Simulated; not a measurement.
# InTe monolayer: energy less the reference against strain, fitted and tested on a withheld row

System: InTe monolayer, 2 In and 2 Te in the cell. From the study “InTe monolayer under uniaxial strain along a, the zigzag direction, with the width clamped”.

Method: DFT PBE, scalar-relativistic, plane waves, PAW; PAW set soft_1. Settings shared by all rows: cutoff 420 eV, 9×9×1 k-mesh. The width is clamped, so the contraction across the strain that a free sheet shows is left out. Spin-orbit coupling is left out, which can matter for the heavy elements here. The starting cell was built on a prototype and not taken from a measurement. Only the zone centre was solved, so an instability at another wavevector cannot show here.

Energies are extrapolated to zero smearing, and E0 is that at rest; the cell is clamped and the atoms are relaxed.

Computed values, one withheld:

| strain (%) | energy less the reference (meV/atom) |
| --- | --- |
| -3 | 5.12 |
| -2 | 2.23 |
| -1 | 0.54 |
| 0 | 0.00 |
| 1 | ? |
| 2 | 2.06 |
| 3 | 4.54 |
| 4 | 7.91 |
| 5 | 12.12 |

Q: Choose a law, fit it, and give the withheld energy less the reference (strain = 1 %).

**Law.** Counted from rest, the energy starts with the square of the strain, and a cubic term holds the first anharmonic part. In symbols, E = c2 x² + c3 x³, x in %, with energy less the reference in meV/atom.

**Fit.** Least squares on 7 rows gives c2 = 0.53683 and c3 = -0.01047.

| strain (%) | computed | fit | computed − fit |
| --- | --- | --- | --- |
| -3 | 5.12 | 5.114 | 0.006 |
| -2 | 2.23 | 2.231 | -0.001 |
| -1 | 0.54 | 0.547 | -0.007 |
| 2 | 2.06 | 2.064 | -0.004 |
| 3 | 4.54 | 4.549 | -0.009 |
| 4 | 7.91 | 7.919 | -0.009 |
| 5 | 12.12 | 12.112 | 0.008 |

The cubic term is negative, so stretching costs less than compression of the same size.

**Prediction.** At strain = 1 % the law predicts 0.526 meV/atom. The computed value is 0.53 meV/atom, within one unit of its last digit of the prediction. The row lies between fitted rows, so this is an interpolation. The miss is of the size of the rounding of the printed values.

Measured cost of this study's runs, whether or not they are used above (PBE, InTe, 4 atoms, k-mesh 9×9×1, cutoff 420 eV), all on 4 threads of Intel Xeon Platinum 8488C (Sapphire Rapids), shared host:

| run | runs | wall time |
| --- | --- | --- |
| cell relaxation | 2 | 13 to 34 s each |
| DFPT phonons | 9 | 94 s to 2.2 min each |
| relaxation of atoms | 8 | 31 to 41 s each |

[Hosts, paths, dates, database ids (printed as entryN), source tags and the programs' standing remarks are cut or masked in the printed files.]
